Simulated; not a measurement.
# Mg on V(100): change of the work function, part 2 of 5

Wanted: Δφ(θ) for Mg/V(100), starting from the hollow site.

Plane-wave DFT, LDA, built-in PAW.

So far, work function, upper face (eV): step 2 (the clean slab) 3.99.

**3. The covered slab, k-mesh 5×5×1, coverage 0.25 ML**

System of this step: MgV20 (Mg/V(100)). The cell holds 21 atoms: 20 V and 1 Mg. Cell: a = 6.040 Å, b = 6.040 Å, c = 25.781 Å, α = 90.0°, β = 90.0°, γ = 90.0°. Vacuum lies along c.

The clean slab as it ended is repeated in the plane and the adsorbate is set on one face; the cell's size fixes the coverage, and the k-mesh shrinks with it to keep the sampling density about even. Adsorbate and upper layers relax, since the dipole depends on the height.

File input.yaml:

```yaml
crystal:
  lattice:
    - [6.04, 0.0, 0.0]
    - [0.0, 6.04, 0.0]
    - [0.0, 0.0, 25.7807020447]
  atoms:
    - { symbol: V, position: [0.0, 0.0, 0.3490983288] }
    - { symbol: V, position: [0.25, 0.25, 0.4076692707] }
    - { symbol: V, position: [0.0, 0.0, 0.4609426716] }
    - { symbol: V, position: [0.25, 0.25, 0.5186314114] }
    - { symbol: V, position: [0.0, 0.0, 0.5644335776] }
    - { symbol: V, position: [0.0, 0.5, 0.3490983288] }
    - { symbol: V, position: [0.25, 0.75, 0.4076692707] }
    - { symbol: V, position: [0.0, 0.5, 0.4609426716] }
    - { symbol: V, position: [0.25, 0.75, 0.5186314114] }
    - { symbol: V, position: [0.0, 0.5, 0.5644335776] }
    - { symbol: V, position: [0.5, 0.0, 0.3490983288] }
    - { symbol: V, position: [0.75, 0.25, 0.4076692707] }
    - { symbol: V, position: [0.5, 0.0, 0.4609426716] }
    - { symbol: V, position: [0.75, 0.25, 0.5186314114] }
    - { symbol: V, position: [0.5, 0.0, 0.5644335776] }
    - { symbol: V, position: [0.5, 0.5, 0.3490983288] }
    - { symbol: V, position: [0.75, 0.75, 0.4076692707] }
    - { symbol: V, position: [0.5, 0.5, 0.4609426716] }
    - { symbol: V, position: [0.75, 0.75, 0.5186314114] }
    - { symbol: V, position: [0.5, 0.5, 0.5644335776] }
    - { symbol: Mg, position: [0.25, 0.25, 0.6509016712] }
kpoints:
  mp_grid: { grid: [5, 5, 1] }
hamiltonian:
  xc: lda
scf:
  occupations: { method: fermi_dirac, width: 0.1 }
  convergence: { dr2_threshold: 1.0e-08 }
efield:
  axis: 3
  dipole_correction: true
  ramp_position: 0.97
  ramp_width: 0.06
relax:
  f_tol: 0.02
  max_steps: 60
  constraints: [{ sites: [0, 1, 5, 6, 10, 11, 15, 16] }]
output:
  bader: true
  dos: { projected: true, e_range: [-8, 4] }
  write_potential: true
  write_density: true
  volumetric_format: npy
  elf: true
```

Launch:

```sh
$ dft run input.yaml --threads 4 --pin off --max-ram 12288MiB --backend cpu --events-out ev --progress --plain --runs-dir out
```

Numbers of over 12 decimals in the logs are rounded to 6 here.

Output:

```text
[...]
Crystal: 21 atoms, lattice volume = 940.521 Å³
Basis set: ecut = 420 eV, 18379 PW (Γ)
Bands: 162, of which v1, the nominal top of the filled ones, is band 135 counted from 1 (134 counted from 0)
Symmetry: 8 space group operations
[...]
k-points: 6 of 25
[...]
SCF iter   1: F=—  HF=-59097.370640 eV  |F-HF|=—  |Δ(HF+E_count)|=         —  Δρ=2.14e-2  dr2=3.26e1  ethr=1.77e-3  p=0.225 e·Å  D=4.33e-2 V/Å  ΔV_dip=-1.12 eV  dr2_dipole=9.26e0  V_vac-E_F(+/−)=3.03/4.15 eV  ⟨swp⟩=10.3  Hψ=4586  notcnv=0
[...]
SCF iter  12: F=-59096.849701 eV  HF=-59096.849701 eV  |F-HF|=1.41e-9  |Δ(HF+E_count)|=   2.89e-9  Δρ=3.54e-7  dr2=2.52e-9  ethr=3.70e-12  p=0.105 e·Å  D=2.02e-2 V/Å  ΔV_dip=-0.52 eV  dr2_dipole=1.04e-10  V_vac-E_F(+/−)=3.55/4.07 eV  ⟨swp⟩=10.0  Hψ=6388  notcnv=0
SCF 1 converged in 12 iterations: F = -59096.849701 eV  dr2 = 2.52e-9
[...]
relax step   1: F+E_penalty+E_count = -59096.84970098 eV  Δ(F+E_penalty+E_count) = +0.000e0 eV  max|allowed force component| = 6.938e-1 eV/Å  Δτ_max = 0.0000 Å  (12 SCF iters, accepted)
[...]
SCF iter   1: F=—  HF=-59096.961026 eV  |F-HF|=—  |Δ(HF+E_count)|=         —  Δρ=3.09e-3  dr2=4.77e-1  ethr=1.16e-4  p=0.105 e·Å  D=2.02e-2 V/Å  ΔV_dip=-0.52 eV  dr2_dipole=1.04e-1  V_vac-E_F(+/−)=3.55/4.07 eV  ⟨swp⟩=2.0  Hψ=3135  notcnv=0
[...]
eigensolver tolerance schedule calibrated: the retry pair's looser diagonalisation under-reported the residual by θ = 0.34 (0.24/decade); ethr = c·dr2/N_el runs at the constant in force after the calibration composes with the one it found (an armed cap, an earlier calibration), c = 1.7e-2
[...]
SCF iter   2: F=—  HF=-59096.953051 eV  |F-HF|=—  |Δ(HF+E_count)|=   7.97e-3  Δρ=2.31e-3  dr2=1.47e-1  ethr=3.03e-5  p=0.095 e·Å  D=1.83e-2 V/Å  ΔV_dip=-0.47 eV  dr2_dipole=9.41e-3  V_vac-E_F(+/−)=3.59/4.07 eV  ⟨swp⟩=3.0  Hψ=1453  notcnv=0
[...]
SCF iter   9: F=-59096.946340 eV  HF=-59096.946340 eV  |F-HF|=1.96e-9  |Δ(HF+E_count)|=   2.99e-8  Δρ=4.62e-7  dr2=2.79e-9  ethr=1.00e-12  p=0.092 e·Å  D=1.78e-2 V/Å  ΔV_dip=-0.46 eV  dr2_dipole=5.12e-11  V_vac-E_F(+/−)=3.61/4.06 eV  ⟨swp⟩=9.5  Hψ=5911  notcnv=0
SCF 2 converged in 9 iterations: F = -59096.946340 eV  dr2 = 2.79e-9
relax step   2: F+E_penalty+E_count = -59096.94633979 eV  Δ(F+E_penalty+E_count) = -9.664e-2 eV  max|allowed force component| = 4.733e-1 eV/Å  Δτ_max = 0.1459 Å  (9 SCF iters, accepted)
[...]
SCF iter  10: F=-59097.003730 eV  HF=-59097.003730 eV  |F-HF|=5.28e-9  |Δ(HF+E_count)|=   3.01e-8  Δρ=6.69e-7  dr2=8.00e-9  ethr=3.70e-12  p=0.082 e·Å  D=1.58e-2 V/Å  ΔV_dip=-0.41 eV  dr2_dipole=1.03e-9  V_vac-E_F(+/−)=3.66/4.06 eV  ⟨swp⟩=11.2  Hψ=6940  notcnv=0
SCF 3 converged in 10 iterations: F = -59097.003730 eV  dr2 = 8.00e-9
relax step   3: F+E_penalty+E_count = -59097.00372977 eV  Δ(F+E_penalty+E_count) = -5.739e-2 eV  max|allowed force component| = 4.336e-1 eV/Å  Δτ_max = 0.1343 Å  (10 SCF iters, accepted)
[...]
relax step   4: F+E_penalty+E_count = -59097.03033089 eV  Δ(F+E_penalty+E_count) = -2.660e-2 eV  max|allowed force component| = 2.653e-1 eV/Å  Δτ_max = 0.1975 Å  (10 SCF iters, accepted)
[...]
relax step   5: F+E_penalty+E_count = -59097.04490856 eV  Δ(F+E_penalty+E_count) = -1.458e-2 eV  max|allowed force component| = 5.776e-2 eV/Å  Δτ_max = 0.0533 Å  (10 SCF iters, accepted)
[...]
relax step   6: F+E_penalty+E_count = -59097.04616111 eV  Δ(F+E_penalty+E_count) = -1.253e-3 eV  max|allowed force component| = 3.004e-2 eV/Å  Δτ_max = 0.0198 Å  (9 SCF iters, accepted)
SCF iter   1: F=—  HF=-59097.047645 eV  |F-HF|=—  |Δ(HF+E_count)|=         —  Δρ=8.80e-4  dr2=3.92e-2  ethr=3.21e-4  p=0.074 e·Å  D=1.43e-2 V/Å  ΔV_dip=-0.37 eV  dr2_dipole=3.71e-3  V_vac-E_F(+/−)=3.70/4.06 eV  ⟨swp⟩=2.0  Hψ=1274  notcnv=0
[...]
SCF iter   8: F=-59097.046498 eV  HF=-59097.046498 eV  |F-HF|=8.73e-11  |Δ(HF+E_count)|=   2.73e-9  Δρ=3.50e-7  dr2=2.74e-9  ethr=3.70e-12  p=0.074 e·Å  D=1.42e-2 V/Å  ΔV_dip=-0.36 eV  dr2_dipole=3.66e-10  V_vac-E_F(+/−)=3.70/4.06 eV  ⟨swp⟩=11.2  Hψ=6629  notcnv=0
SCF 7 converged in 8 iterations: F = -59097.046498 eV  dr2 = 2.74e-9
relax step   7: F+E_penalty+E_count = -59097.04649818 eV  Δ(F+E_penalty+E_count) = -3.371e-4 eV  max|allowed force component| = 2.688e-3 eV/Å  Δτ_max = 0.0119 Å  (8 SCF iters, accepted)
NSCF: frozen V_eff on 6 k-points
[...]
SCF converged after 8 iterations
Free energy (F): -59097.046498 eV
[...]
Internal energy: -59096.145052 eV  (E = F + TS)
E sigma→0 (E₀):  -59096.595775 eV
Entropy (-TS):   -0.901446 eV (-42.926 meV/atom)
Fermi energy:    2.253809 eV
Dipole field:    D = 0.014140 V/Å  (p = 0.073496 e·Å, saw-weighted, corrected)
Work function:   Φ+ = 3.6984 eV   Φ− = 4.0630 eV
[...]
--- Forces (eV/Å), atoms counted from 1 ---
  atom   1  V     -0.00380596    -0.00380596     1.78849986
  atom   2  V      0.00000000     0.00000000    -1.70121721
  atom   3  V     -0.00099662    -0.00099662    -0.00150370
  atom   4  V      0.00000000     0.00000000     0.00166303
  atom   5  V      0.00011043     0.00011043    -0.00029841
  atom   6  V     -0.00380596     0.00380596     1.78849986
  atom   7  V     -0.00000000     0.00000000    -1.77782317
  atom   8  V     -0.00099662     0.00099662    -0.00150370
  atom   9  V      0.00000000     0.00000000     0.00152794
  atom  10  V      0.00011043    -0.00011043    -0.00029841
  atom  11  V      0.00380596    -0.00380596     1.78849986
  atom  12  V      0.00000000     0.00000000    -1.77782317
  atom  13  V      0.00099662    -0.00099662    -0.00150370
  atom  14  V      0.00000000     0.00000000     0.00152794
  atom  15  V     -0.00011043     0.00011043    -0.00029841
  atom  16  V      0.00380596     0.00380596     1.78849986
  atom  17  V     -0.00000000     0.00000000    -1.89695063
  atom  18  V      0.00099662     0.00099662    -0.00150370
  atom  19  V     -0.00000000     0.00000000     0.00268840
  atom  20  V     -0.00011043    -0.00011043    -0.00029841
  atom  21  Mg     0.00000000     0.00000000    -0.00064751
  max |Σ_I F_I| component: 2.63e-4 eV/Å
--- Band table (eV; the first three rows and the last of 6) ---
  k-point 0: bands = [... 131 lower, 2.0132, 2.1725, 2.2810, 2.5001, 2.5001, 2.5946, 2.6275, 2.6275, ... 23 higher]
  k-point 1: bands = [... 131 lower, 2.0567, 2.1449, 2.1679, 2.2204, 2.4816, 2.5279, 2.6150, 2.6395, ... 23 higher]
  k-point 2: bands = [... 131 lower, 2.0848, 2.1719, 2.2099, 2.2533, 2.2738, 2.3232, 2.3948, 2.6015, ... 23 higher]
  k-point 5: bands = [... 131 lower, 1.7729, 1.7907, 1.8485, 1.8850, 2.1756, 2.2300, 2.3742, 2.4444, ... 23 higher]
--- Relaxed structure (7 steps of the walk, 7 accepted, 0 SCFs on fresh bases) ---
  F+E_penalty+E_count = -59097.04649818 eV   max|allowed force component| = 2.688e-3 eV/Å
  atoms:
    - { symbol: V, position: [0.0, 0.0, 0.3490983288] }
    - { symbol: V, position: [0.25, 0.25, 0.4076692707] }
    - { symbol: V, position: [0.00231765, 0.00231765, 0.460721] }
    - { symbol: V, position: [0.25, 0.25, 0.522975] }
    - { symbol: V, position: [-0.010600, -0.010600, 0.564375] }
    - { symbol: V, position: [0.0, 0.5, 0.3490983288] }
    - { symbol: V, position: [0.25, 0.750000, 0.4076692707] }
    - { symbol: V, position: [0.00231765, 0.497682, 0.460721] }
    - { symbol: V, position: [0.25, 0.750000, 0.518487] }
    - { symbol: V, position: [-0.010600, 0.510600, 0.564375] }
    - { symbol: V, position: [0.5, 0.0, 0.3490983288] }
    - { symbol: V, position: [0.750000, 0.25, 0.4076692707] }
    - { symbol: V, position: [0.497682, 0.00231765, 0.460721] }
    - { symbol: V, position: [0.750000, 0.25, 0.518487] }
    - { symbol: V, position: [0.510600, -0.010600, 0.564375] }
    - { symbol: V, position: [0.5, 0.5, 0.3490983288] }
    - { symbol: V, position: [0.750000, 0.750000, 0.4076692707] }
    - { symbol: V, position: [0.497682, 0.497682, 0.460721] }
    - { symbol: V, position: [0.750000, 0.750000, 0.515680] }
    - { symbol: V, position: [0.510600, 0.510600, 0.564375] }
    - { symbol: Mg, position: [0.25, 0.25, 0.634433] }
--- Bader charges: 21 sites ---
  site symbol  charge [e]  shift [e]
     0      V     -0.0544     0.0003
     1      V     -0.0284     0.0007
     2      V      0.1345     0.0013
     3      V     -0.1036     0.0007
     4      V     -0.2182     0.0003
     5      V     -0.0544     0.0003
     6      V     -0.0115     0.0005
     7      V      0.1345     0.0013
     8      V      0.0228     0.0006
     9      V     -0.2182     0.0003
    10      V     -0.0544     0.0003
    11      V     -0.0115     0.0005
    12      V      0.1345     0.0013
    13      V      0.0228     0.0006
    14      V     -0.2182     0.0003
    15      V     -0.0545     0.0003
    16      V     -0.0116     0.0005
    17      V      0.1346     0.0013
    18      V     -0.0272     0.0006
    19      V     -0.2182     0.0003
    20     Mg      0.7007     0.0005
  estimated error of the sums over rays = 1.0e-3 e
```

Wall time 4.5 min (4 threads of Arm Neoverse V2, shared host); peak memory 3.3 GiB.

Step by step:

| step | energy less that of the first step (eV) | largest force component (eV/Å) |
| --- | --- | --- |
| 1 | 0.0000 | 0.6938 |
| 2 | -0.0966 | 0.4733 |
| 3 | -0.1540 | 0.4336 |
| 4 | -0.1806 | 0.2653 |
| 5 | -0.1952 | 0.0578 |
| 6 | -0.1965 | 0.0300 |
| 7 | -0.1968 | 0.0027 |

The run keeps the 8 symmetry operations that it works with, so distortions that break them were not tested.

The atoms that moved most (Å):

| atom | dx | dy | dz | length |
| --- | --- | --- | --- | --- |
| Mg21 | 0.000 | 0.000 | -0.425 | 0.425 |
| V4 | 0.000 | 0.000 | 0.112 | 0.112 |
| V5 | -0.064 | -0.064 | -0.002 | 0.091 |
| V15 | 0.064 | -0.064 | -0.002 | 0.091 |
| V10 | -0.064 | 0.064 | -0.002 | 0.091 |
| V20 | 0.064 | 0.064 | -0.002 | 0.091 |
| V19 | 0.000 | 0.000 | -0.076 | 0.076 |
| V3 | 0.014 | 0.014 | -0.006 | 0.021 |

Final coordinates:

```xyz
21
Lattice="6.0400 0.0000 0.0000 0.0000 6.0400 0.0000 0.0000 0.0000 25.7807" Properties=species:S:1:pos:R:3
V     0.0000    0.0000    9.0000
V     1.5100    1.5100   10.5100
V     0.0140    0.0140   11.8777
V     1.5100    1.5100   13.4827
V    -0.0640   -0.0640   14.5500
V     0.0000    3.0200    9.0000
V     1.5100    4.5300   10.5100
V     0.0140    3.0060   11.8777
V     1.5100    4.5300   13.3670
V    -0.0640    3.0840   14.5500
V     3.0200    0.0000    9.0000
V     4.5300    1.5100   10.5100
V     3.0060    0.0140   11.8777
V     4.5300    1.5100   13.3670
V     3.0840   -0.0640   14.5500
V     3.0200    3.0200    9.0000
V     4.5300    4.5300   10.5100
V     3.0060    3.0060   11.8777
V     4.5300    4.5300   13.2946
V     3.0840    3.0840   14.5500
Mg    1.5100    1.5100   16.3561
```

Numbers from this step:

| Property | Result |
| --- | --- |
| energy at zero smearing | -59096.5958 eV |
| work function, upper face | 3.698 eV |
| work function, lower face | 4.063 eV |
| dipole along the normal | 0.07350 e·Å |
| step between the vacuum levels | -0.3646 eV |

Running mean over 1.51 Å of the planar mean; the ramp of the sawtooth is left out. The electron's electrostatic potential energy less the Fermi level by z:

z (Å), electron's electrostatic potential energy less the Fermi level (eV) and a bar from the least value:
```
        4       4.06 ##############################
        5       4.05 ##############################
        6       3.98 ##############################
        7       3.39 #############################
        8      -1.02 ###################
        9      -7.22 ######
       10      -7.67 #####
       11      -8.60 ###
       12      -8.12 ####
       13      -8.12 ####
       14      -9.99 
       15      -5.50 ##########
       16      -0.14 #####################
       17       1.78 #########################
       18       3.39 #############################
       19       3.66 #############################
       20       3.69 #############################
       21       3.70 #############################
       22       3.70 #############################
```

The density of states has structure finer than the step of the table below, so its rows give means over 0.25 eV, whole bins alone (the curve runs from -8 to 1.41 eV). Peaks (eV: height): -1.440: 61.7, -1.200: 65.3, -1.140: 68.5, -0.960: 47.6, -0.810: 48.8, -0.480: 56.9, 0.270: 49.2.

Density of states against energy, zero at the Fermi level; means over each step:

energy (eV), density of states (states/eV a cell) and a bar:
```
    -6.50        0.0 
    -6.25        0.1 
    -6.00        1.3 #
    -5.75        1.3 #
    -5.50        2.0 #
    -5.25        1.8 #
    -5.00        0.9 #
    -4.75        3.4 ##
    -4.50        4.2 ###
    -4.25        3.5 ###
    -4.00        5.2 ####
    -3.75        3.9 ###
    -3.50        8.1 ######
    -3.25       12.7 #########
    -3.00       14.9 ###########
    -2.75       25.0 ##################
    -2.50       24.9 ##################
    -2.25       29.1 #####################
    -2.00       17.9 #############
    -1.75       29.8 ######################
    -1.50       31.6 #######################
    -1.25       34.4 #########################
    -1.00       36.3 ##########################
    -0.75       36.0 ##########################
    -0.50       41.1 ##############################
    -0.25       25.9 ###################
     0.00       23.5 #################
     0.25       34.4 #########################
     0.50       36.1 ##########################
     0.75       28.7 #####################
     1.00       24.8 ##################
     1.25       28.6 #####################
```

Projected DOS per atom over height of the atomic layer and energy from the Fermi level. Layers: V4 V4 V4 V4 V4 Mg from below.

Values in states/eV, 22 rows by 6 columns, each cell a mean:
```
2.34 0.81 1.16 0.63 1.61 0.28
2.13 0.65 0.96 0.64 2.32 0.24
3.24 1.05 0.95 0.82 1.89 0.25
1.87 0.93 0.89 0.92 1.27 0.29
2.21 1.59 1.49 1.46 2.16 0.21
2.28 1.75 1.70 1.86 2.05 0.39
1.35 1.58 1.52 1.62 1.67 0.28
0.96 1.30 0.83 1.24 1.11 0.22
1.44 1.53 1.42 1.24 1.15 0.18
0.63 1.16 1.52 1.39 1.04 0.14
0.38 0.69 0.93 0.86 0.60 0.35
0.33 0.41 0.50 0.47 0.36 0.48
0.12 0.19 0.17 0.18 0.16 0.15
0.11 0.19 0.17 0.19 0.16 0.16
0.09 0.13 0.10 0.12 0.12 0.10
0.04 0.10 0.13 0.11 0.06 0.02
0.03 0.09 0.11 0.09 0.05 0.02
0.02 0.05 0.06 0.05 0.03 0.01
0.00 0.00 0.00 0.00 0.00 0.00
0.00 0.00 0.00 0.00 0.00 0.00
0.00 0.00 0.00 0.00 0.00 0.00
0.00 0.00 0.00 0.00 0.00 0.00
```
Columns: height of the atomic layer (Å) from 9 to 16.4 (not evenly spaced); rows upwards: energy from the Fermi level (eV) from -7.96 to 1.34.

Electrostatic potential energy in the ca plane at fractional y = 0.250, with atoms of V and Mg within 0.2 Å of it. With pseudopotentials it is smooth inside the atoms' cores, unlike the true potential.

Ten even steps from '0' (-30 eV) to '9' (7 eV), each cell a mean:
```
99999998888999988889999999999999999999999999
99999985346898853478999999999999999999999999
99999851001788500027999999999999999999999999
99999830210587302116999999999999999999999999
99999840100688301016999999999999999999999999
99999873114898621158999999999999999999999999
99999987678899876788999999999999999999999999
99998999999999999999999999999999999999999999
99999998888999988889999888899999999999999999
99999985346899863368998755688999999999999999
99999851002788610016887300378999999999999999
99999830210588401104886000068999999999999999
99999840100688501105886100168999999999999999
99999873114899731137897522578999999999999999
99999987678899887788998877889999999999999999
99998999999999999999999998999999999999999999
```
Columns run along c (16.0 Å, from fractional 0.29 to 0.91 of the cell; values clipped at the 3rd and 97th percentile), rows up along a (6.0 Å). Atoms in or near the plane, at fractional coordinates: V at (0.41, 0.25), V at (0.52, 0.25), V at (0.41, 0.75), V at (0.52, 0.75), Mg at (0.63, 0.25).

ELF in the ca plane at fractional y = 0.250, with atoms of V and Mg within 0.2 Å of it. It is the smooth field of the valence electrons, not physical close to the nuclei.

Values, 9 rows by 16 columns, each cell a mean:
```
0.31 0.43 0.35 0.26 0.45 0.28 0.30 0.43 0.40 0.45 0.32 0.10 0.01 0.00 0.00 0.00
0.51 0.52 0.36 0.56 0.30 0.42 0.49 0.34 0.41 0.21 0.07 0.01 0.00 0.00 0.00 0.00
0.54 0.51 0.39 0.63 0.26 0.47 0.55 0.32 0.42 0.19 0.06 0.01 0.00 0.00 0.00 0.00
0.35 0.46 0.30 0.25 0.44 0.26 0.27 0.42 0.39 0.38 0.25 0.07 0.01 0.00 0.00 0.00
0.26 0.38 0.46 0.38 0.45 0.39 0.43 0.49 0.47 0.53 0.63 0.31 0.05 0.00 0.00 0.00
0.40 0.49 0.29 0.33 0.40 0.27 0.33 0.44 0.24 0.18 0.66 0.57 0.13 0.01 0.00 0.00
0.56 0.51 0.41 0.66 0.27 0.43 0.65 0.25 0.26 0.29 0.52 0.66 0.17 0.01 0.00 0.00
0.45 0.51 0.31 0.43 0.37 0.30 0.42 0.39 0.23 0.20 0.62 0.60 0.14 0.01 0.00 0.00
0.27 0.39 0.42 0.34 0.45 0.36 0.38 0.50 0.44 0.45 0.69 0.38 0.06 0.00 0.00 0.00
```
Columns run along c (16.0 Å, from fractional 0.29 to 0.91 of the cell), rows up along a (6.0 Å). Atoms in or near the plane, at fractional coordinates: V at (0.41, 0.25), V at (0.52, 0.25), V at (0.41, 0.75), V at (0.52, 0.75), Mg at (0.63, 0.25).

Valence density in the ca plane at fractional y = 0.250, with atoms of V and Mg within 0.2 Å of it. It is the smooth field of the valence electrons, not physical close to the nuclei.

Ten steps, logarithmic in the rise over the least value, from '0' (0 e/Å³) to '9' (19 e/Å³), each cell a mean:
```
00011111111111111111110000000000000000000000
00011112332111223321110000000000000000000000
00001125774211367642100000000000000000000000
00001137986212479852100000000000000000000000
00001136885211378852100000000000000000000000
00011124553211245531110000000000000000000000
00011112222111122221110000000000000000000000
00011111111111111111110000000000000000000000
00011111111111111111111000000000000000000000
00011112332111123322111121000000000000000000
00001125774211257752111477300000000000000000
00001137986211369963111699610000000000000000
00001136885211268863111598500000000000000000
00011124553211235532111243100000000000000000
00011112222111112221111110000000000000000000
00011111111111111111111000000000000000000000
```
Columns run along c (16.0 Å, from fractional 0.29 to 0.91 of the cell), rows up along a (6.0 Å). Atoms in or near the plane, at fractional coordinates: V at (0.41, 0.25), V at (0.52, 0.25), V at (0.41, 0.75), V at (0.52, 0.75), Mg at (0.63, 0.25).

The relaxation took 7 steps and lowered the energy by 0.20 eV; the largest force on the free atoms ends at 0.0027 eV/Å.

By hand: a sheet of dipoles makes a step −p/(ε₀A) in the electron's potential. With e/ε₀ = 180.95 V·Å, p = 0.07350 e·Å and A = 36.48 Å², that is −180.95 × (0.07350) / 36.48 = -0.365 eV, and the two vacuum levels of the run differ by -0.365 eV.

The covered face has 3.70 eV, -0.29 eV against the clean one; the bare back face has moved by -0.01 eV, a measure of how thin the slab is.

[end of part 2 of 5]

[Logs are printed without paths, hosts, clocks, repeated set-up lines and the standing remarks that a program may print on its own settings, such as how far it seeks lower states.]

[Hosts, paths, dates, database ids (printed as entryN), source tags and the programs' standing remarks are cut or masked in the printed files.]

[Maps of the electrostatic potential energy from the program leave out the sawtooth potential of an applied field or a dipole correction, so their vacuum need not be flat; planar profiles and work functions include it.]

[The density of states shown here was stored with 400 of the rows of the run's finer table, so its peaks can read low, often by over a quarter, or be missed, and its means over a window can be off by a tenth or more.]
